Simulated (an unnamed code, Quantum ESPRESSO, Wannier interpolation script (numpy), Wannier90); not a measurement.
## Spin Hall response of 1T WTe2 monolayer

How well does 1T WTe2 monolayer turn a charge current into a spin current?

Main program and level: unnamed code; PBE, plane waves, spinors with spin–orbit coupling; Wannier interpolation.

Report form: the programs' logs are mostly left out.

## 1. The structure

The cell holds 3 atoms: 1 W and 2 Te. Its edges and angles: a = 4.116 Å, b = 4.116 Å, c = 16.460 Å, α = 90.0°, β = 90.0°, γ = 120.0°. own sheet built from covalent radii, 13 A of vacuum; start for a relaxation. Vacuum lies along c.

 

## 2. Coarse relaxation

The built sheet is only a guess, so atoms and in-plane cell are relaxed first, cheaply: no spin–orbit coupling and a coarse mesh. The height of the cell is held.

Input file input.yaml:

```yaml
crystal:
  lattice:
    - [4.116, 0.0, 0.0]
    - [-2.058, 3.564561, 0.0]
    - [0.0, 0.0, 16.46]
  atoms:
    - { symbol: W, position: [0.0, 0.0, 0.5] }
    - { symbol: Te, position: [0.33333333, 0.66666667, 0.60516556] }
    - { symbol: Te, position: [0.66666667, 0.33333333, 0.39483444] }
kpoints:
  mp_grid: { grid: [5, 5, 1] }
scf:
  occupations: { method: fermi_dirac, width: 0.05 }
  max_iter: 100
  lower_state_search: "off"
hamiltonian:
  xc: pbe
  pseudopotentials: { kind: paw, paw: { folder: soft_1 } }
relax:
  adjacent_minimum: "off"
  f_tol: 0.05
  max_steps: 40
  cell: { fix: [c, alpha, beta] }
```

Started as:

```console
dft run input.yaml --threads 4 --pin off --max-ram 10240MiB --backend cpu --events-out ev --progress --plain --runs-dir out
```

The job ended after 5.2 s (4 threads of Arm Neoverse V1, shared host; peak memory 0.51 GiB).

Relaxation path:

```tsv
step	energy less that of the first step (eV)	largest force component (eV/Å)	pressure (GPa)	volume (Å³)
1	0.0000	1.5098	-4.77	241.50
2	-0.5853	0.7452	-0.66	225.31
3	-1.0076	0.3378	-0.77	202.68
4	-1.2001	0.0161	-0.23	181.75
5	-1.2038	0.0029	0.13	177.32
6	-1.2044	0.0002	0.00	178.68
7*	-1.2014	0.0014	-0.01	178.68
```

Relaxation steps marked * repeat the geometry before them on a plane-wave basis chosen anew for their cell, so energy and pressure can jump there.

Forces are held to the 12 operations that the run works with; a distortion that breaks them can't arise in this run.

```tsv
cell as run	before	after	change
a (Å)	4.116	3.540	-14.0 %
b (Å)	4.116	3.540	-14.0 %
```

The atoms that moved most (Å, along periodic axes as changes of fractional coordinates times the final cell, across vacuum about the mean position):

```tsv
atom	dx	dy	dz	length
Te3	0.000	0.000	-0.107	0.107
Te2	0.000	0.000	0.107	0.107
```

The relaxed structure:

```xyz
3
Lattice="3.5404 0.0000 0.0000 -1.7702 3.0661 0.0000 0.0000 0.0000 16.4600" Properties=species:S:1:pos:R:3
W     0.0000    0.0000    8.2300
Te    0.0000    2.0441   10.0679
Te    1.7702    1.0220    6.3921
```

## 3. Relaxation

A finer mesh and a tighter force limit carry the relaxation on; a new start also renews the basis for the changed cell.

input.yaml, the sections that differ from step 2:

```yaml
crystal:
  lattice:
    - [3.5404155903, 0.0, 0.0]
    - [-1.7702077952, 3.0660898412, 0.0]
    - [0.0, 0.0, 16.46]
  atoms:
    - { symbol: W, position: [0.0, 0.0, 0.5] }
    - { symbol: Te, position: [0.3333333333, 0.6666666667, 0.6116615522] }
    - { symbol: Te, position: [0.6666666667, 0.3333333333, 0.3883384478] }
kpoints:
  mp_grid: { grid: [8, 8, 1] }
relax:
  adjacent_minimum: "off"
  f_tol: 0.01
  max_steps: 60
  cell: { fix: [c, alpha, beta] }
# scf, hamiltonian: as in step 2
```

It took 4.2 s on 4 threads; peak memory 0.47 GiB.

Relaxation path:

```tsv
step	energy less that of the first step (eV)	largest force component (eV/Å)	pressure (GPa)	volume (Å³)
1	0.0000	0.1024	0.05	178.68
2	0.0005	0.2158	-0.48	176.00
3	-0.0032	0.0043	-0.05	176.88
4	-0.0035	0.0027	0.00	176.06
5*	-0.0032	0.0026	0.00	176.06
```

Relaxation steps marked * repeat the geometry before them on a plane-wave basis chosen anew for their cell, so energy and pressure can jump there. Relaxation step 2 was tried and not accepted.

Forces are held to the 12 operations that the run works with; a distortion that breaks them can't arise in this run.

```tsv
cell as run	before	after	change
a (Å)	3.540	3.514	-0.7 %
b (Å)	3.540	3.514	-0.7 %
```

The atoms that moved most (Å, along periodic axes as changes of fractional coordinates times the final cell, across vacuum about the mean position):

```tsv
atom	dx	dy	dz	length
Te3	0.000	0.000	-0.023	0.023
Te2	0.000	0.000	0.023	0.023
```

Final coordinates:

```xyz
3
Lattice="3.5144 0.0000 0.0000 -1.7572 3.0436 0.0000 0.0000 0.0000 16.4600" Properties=species:S:1:pos:R:3
W     0.0000    0.0000    8.2300
Te    0.0000    2.0290   10.0909
Te    1.7572    1.0145    6.3691
```

## 4. The state with spin–orbit coupling

Without spin–orbit coupling the spin Hall conductivity of a non-magnetic crystal vanishes, so the run uses two-component states. It also sets the energy scale for the windows of the Wannier step. A path through the zone is solved too, as a test for the model.

Input file input.yaml:

```yaml
crystal:
  lattice:
    - [3.5144039716, 0.0, 0.0]
    - [-1.7572019858, 3.0435631186, 0.0]
    - [0.0, 0.0, 16.46]
  atoms:
    - { symbol: W, position: [0.0, 0.0, 0.5] }
    - { symbol: Te, position: [0.3333333333, 0.6666666667, 0.6130543236] }
    - { symbol: Te, position: [0.6666666667, 0.3333333333, 0.3869456764] }
kpoints:
  mp_grid: { grid: [7, 7, 1] }
  band_path:
    path:
      - [0.0, 0.0, 0.0]
      - [0.5, 0.0, 0.0]
      - [0.3333333333, 0.3333333333, 0.0]
      - [0.0, 0.0, 0.0]
    npoints: 15
scf:
  occupations: { method: fermi_dirac, width: 0.05 }
  n_extra_bands: 12
  max_iter: 120
  lower_state_search: "off"
hamiltonian:
  xc: pbe
  pseudopotentials: { kind: paw_fr, paw: { folder: soft_1 } }
magnetization:
  noncollinear: true
  spin_orbit: true
output:
  write_bands: true
  eigenvalues: true
checkpoint:
  write: ck
```

It took 26 s on 4 threads; peak memory 0.99 GiB.

Numbers from this step:

| Item | Value |
| --- | --- |
| Fermi energy | 3.541 eV |

The run, held to time reversal, converged; its Fermi energy lies at 3.54 eV on this program's zero.

## 5. Topological invariants

The run restarts from the converged density, follows the filled states over planes of the zone, and reads parities where the symmetry of the state allows it.

input.yaml, the sections that differ from step 4:

```yaml
kpoints:
  mp_grid: { grid: [7, 7, 1] }
checkpoint:
  read: ck
output:
  topological_invariants: true
# crystal, scf, hamiltonian, magnetization: as in step 4
```

Run time: 33 s. Hardware: 4 threads; peak memory 1.2 GiB.

Planes of the zone:

```tsv
normal	place	result
b3	centre	ν = 0
```

Odd-parity filled bands at the time-reversal-invariant points:

```tsv
k	odd bands
(0.0, 0.0, 0.0)	20
(0.0, 0.5, 0.0)	24
(0.5, 0.0, 0.0)	24
(0.5, 0.5, 0.0)	24
```

The Z₂ index is 0: no edge states are protected by time reversal. But these bands overlap the next ones in energy by 0.07 eV, so the system conducts: the index belongs to the lowest 46 bands, and no quantised response follows.

## 6. Wannier functions

Hall sums need up to millions of k-points, far too many to solve directly. Wannier functions carry the Hamiltonian from a coarse mesh to any point. States in the frozen window are kept exactly on the mesh, and the wide outer window gives the s and p orbitals states to project on.

Trial orbitals: W 6s, W 5d, Te 5s and Te 5p (28 spinor functions). The windows are counted from the Fermi energy of the run before: outer to 10.0 eV above it, frozen to 2.9 eV.

Edit input.yaml of step 5 so:

```diff
@@ -25,2 +25,10 @@
 output:
-  topological_invariants: true
+  wannier:
+    kmesh: [5, 5, 1]
+    projections:
+      - { species: W, l: s, shell: 6 }
+      - { species: W, l: d, shell: 5 }
+      - { species: Te, l: s, shell: 5 }
+      - { species: Te, l: p, shell: 5 }
+    seedname: w
+    disentanglement: { window: [-10.36, 13.54], frozen_window: [-10.36, 6.48] }
```

It took 22 s on 4 threads; peak memory 0.89 GiB.

The run warns that some states missed the solver's threshold; the test on the path below shows whether that reached the model.

The run wrote the overlaps, projections and energies for the next step.

## 7. Interpolation on dense meshes

The spin Berry curvature peaks sharply where spin–orbit coupling splits states near the Fermi energy, so the sum is repeated on finer meshes, and a temperature smooths the occupation step.

A script picks the subspace from the projections, lowers the spread by a short descent, and takes spin and orbital operators from the orthonormalised projections. Pairs of states closer than 0.02 eV are damped in the spin and orbital sums (the key broadening serves the optics alone). Meshes are rounded to multiples of the Wannier mesh, and the results are averaged over the point group, which imposes its zeros and equalities. The tops of the windows are set anew from the energies on the Wannier mesh. The cell holds 16.5 Å along the normal, vacuum included. Logs give S/cm of that cell; tables and results give the sheet's conductance, and components with a current or field along the normal have no meaning.

Input file berry.in:

```
seed = w
model = projections
fermi_energy = 3.54051
temperature = 100
threads = 4
electrons = 18
meshes = 55 55 1  115 115 1  170 170 1
reduce_mesh = true
outer_window = -10.36 13.01
frozen_window = -10.36 6.54
subspace_iterations = 15
spread_steps = 150
start = atomic
broadening = 0.1
bands_file = bands.tsv
path = 0 0 0  0.5 -0 0  0.33333333 0.33333333 0  0 0 0
check_window = 1.5
```

Started as:

```console
python berry.py berry.in
```

It took 8.6 s on 4 threads; peak memory 0.15 GiB; 19 s of CPU time.

The model follows the run's bands within 1.5 eV of the Fermi energy to 42 meV r.m.s. and 175 meV at worst, inside the 50 and 400 meV that were set as limits.

Wannier model against the run's bands. The electronic bands at the labelled points (eV, zero at the Fermi level of the self-consistent run; # counts the bands kept):

```tsv
point	#11	#12	#13	#14	#15	#16	#17	#18
Γ	-0.69	-0.69	-0.68	-0.68	0.66	0.66	1.49	1.49
0.47 of the way	-1.50	-1.50	-1.26	-1.26	0.34	0.35	1.17	1.18
M	-2.03	-2.02	-0.94	-0.94	0.82	0.82	1.18	1.18
0.53 of the way	-2.88	-2.88	-0.69	-0.69	0.76	0.77	1.14	1.14
K	-3.50	-3.50	0.08	0.08	0.23	0.24	0.71	0.72
0.47 of the way	-2.08	-2.08	-0.70	-0.70	0.05	0.05	1.10	1.10
Γ	-0.69	-0.69	-0.68	-0.68	0.66	0.66	1.49	1.49
```

The same for DFT:

```tsv
point	#11	#12	#13	#14	#15	#16	#17	#18
Γ	-0.69	-0.69	-0.68	-0.68	0.66	0.66	1.49	1.49
M	-2.06	-2.06	-0.97	-0.97	0.90	0.90	1.35	1.35
K	-3.43	-3.43	0.06	0.06	0.20	0.20	0.64	0.64
Γ	-0.69	-0.69	-0.68	-0.68	0.66	0.66	1.49	1.49
```

On the meshes from coarse to fine the spin Hall component z:xy at 100 K reads -1.735, -1.725 and -1.725 (hbar/e) e²/h. The last step changes it by under 1 %, so at the Fermi energy the sum has settled for this model.

T = 100 K, mesh [170, 170, 1]. Spin Hall conductivity, z:xy against shift of the Fermi energy, zero at the neutral filling:

```tsv
shift of the Fermi energy (eV)	spin Hall conductivity, z:xy ((hbar/e) e²/h)
-1.50	-1.20
-1.35	-1.46
-1.20	-0.765
-1.05	-0.475
-0.95	-0.365
-0.80	-0.402
-0.65	-0.55
-0.50	-0.727
-0.35	-1.04
-0.20	-1.52
-0.05	-1.78
0.00	-1.73
0.05	-1.37
0.20	-0.633
0.35	-0.645
0.50	-1.55
0.65	-1.03
0.80	0.239
0.95	1.21
1.05	1.26
1.20	0.24
1.35	0.139
1.50	0.009
```

## 8. A check by hand

The log gives -406.1 (ħ/e) × S/cm for a cell 16.46 Å high. A sheet's conductance is that value times the height: -406.1 S/cm × 16.46×10⁻⁸ cm = -6.684×10⁻⁵ S. One quantum is e²/h = 3.874×10⁻⁵ S, so the sheet carries -1.725 (ħ/e) × e²/h, whatever the vacuum.

## 9. Outcome

* spin Hall conductivity z:xy (spin:current,field) at 100 K: -1.725 (hbar/e) e²/h
* Wannier functions: 28, miss along the path 42 meV r.m.s. near the Fermi energy
* direct gap above the lowest 46 bands: open
* Z₂ index of the sheet: 0

**Reading.** The spin Hall conductivity z:xy is -1.73 (hbar/e) e²/h. Within ±1.0 eV this spin Hall component is largest in size, about -1.8, with the Fermi energy shifted by -0.05 eV, and it changes sign in that range; away from zero shift the mesh wasn't checked. The Z₂ index is 0: no edge states are protected by time reversal. But these bands overlap the next ones in energy by 0.07 eV, so the system conducts: the index belongs to the lowest 46 bands, and no quantised response follows. Only the intrinsic part is computed; wherever there are carriers, scattering adds side-jump and skew parts of either sign.

[Logs and program files are shortened in this print: banners, set-up blocks, solver, clock and traceback lines can be left out without a mark of their own.]

[Logs are printed without paths, hosts, clocks, repeated set-up lines and the standing remarks that a program may print on its own settings, such as how far it seeks lower states.]

[Hosts, paths, dates, database ids (printed as entryN), source tags and the programs' standing remarks are cut or masked in the printed files.]

[Where a cell is said to come from a database of computed structures, the database is the Materials Project.]

[Lattice constants of own cells that a recipe calls measured were typed without a cited source.]

[This study's Quantum ESPRESSO runs used version 7.5.]
